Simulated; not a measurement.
# 2H-TiI2 bilayer, 2H (AA'): gap against applied field, fitted and tested on a withheld row

System: 2H-TiI2 bilayer, 2H (AA'), 4 I and 2 Ti in the cell. Cell as run: a = 3.696, b = 3.696, c = 28.664 Å, angles 90.0, 90.0, 120.0°, 6 atoms. From the study “2H-TiI2 bilayer (2H stacking) in a perpendicular field”.

Method: plane-wave DFT, PBE-D3(BJ), built-in PAW; response to a field along the normal, atoms held. The program's warnings: xc potential rough in thin density. Semilocal functionals give gaps that are too small, and excitons are not included. The field series itself is without spin-orbit coupling.

The smaller of the gaps on the path and on the k-mesh, counted as 0 under 0.03 eV.

The table, with one value held back:

| applied field (V/Å) | gap (eV) |
| --- | --- |
| -0.25 | 0.3901 |
| -0.03 | 0.5322 |
| 0 | 0.5361 |
| 0.03 | 0.5322 |
| 0.15 | 0.4676 |
| 0.25 | ? |

Q: Fit the rows given and predict the gap at applied field = 0.25 V/Å.

**Law.** A field shifts band edges to first order where they sit on different layers and to second order through mixing, so the gap is fitted as a parabola in the field. In symbols, E_g = c0 + c1 F + c2 F², with gap in eV.

**Fit.** Least squares on 5 rows gives c0 = 0.534948, c1 = -0.061227 and c2 = -2.56525.

| applied field (V/Å) | computed | fit | computed − fit |
| --- | --- | --- | --- |
| -0.25 | 0.3901 | 0.38993 | 0.00017 |
| -0.03 | 0.5322 | 0.53448 | -0.00228 |
| 0 | 0.5361 | 0.53495 | 0.00115 |
| 0.03 | 0.5322 | 0.53080 | 0.00140 |
| 0.15 | 0.4676 | 0.46805 | -0.00045 |

The linear term is -0.0612 eV per V/Å and the quadratic one -2.57 eV per (V/Å)².

**Prediction.** At applied field = 0.25 V/Å the law predicts 0.35931 eV. The computed value is 0.3901 eV, 0.03079 above the prediction (8.6 % of it). The row lies beyond the fitted rows, so this is an extrapolation. The miss is 23 times the rms residual of the fit, 0.00132.

So the prediction fails: the law follows the fitted rows but not this one.

Wall times in the study that this comes from, which may hold more runs than are used here (PBE-D3(BJ), TiI2, 6 atoms, k-mesh 12×12×1, cutoff 420 eV), all on 4 threads of Intel Xeon Platinum 8488C (Sapphire Rapids), shared host:

| run | runs | wall time |
| --- | --- | --- |
| SCF, bands and DOS | 2 | 22 to 23 s each |
| SCF and bands | 4 | 14 to 15 s each |

[Hosts, paths, dates, database ids (printed as entryN), source tags and the programs' standing remarks are cut or masked in the printed files.]

[Maps of the electrostatic potential energy from the program leave out the sawtooth potential of an applied field or a dipole correction, so their vacuum need not be flat; planar profiles and work functions include it.]
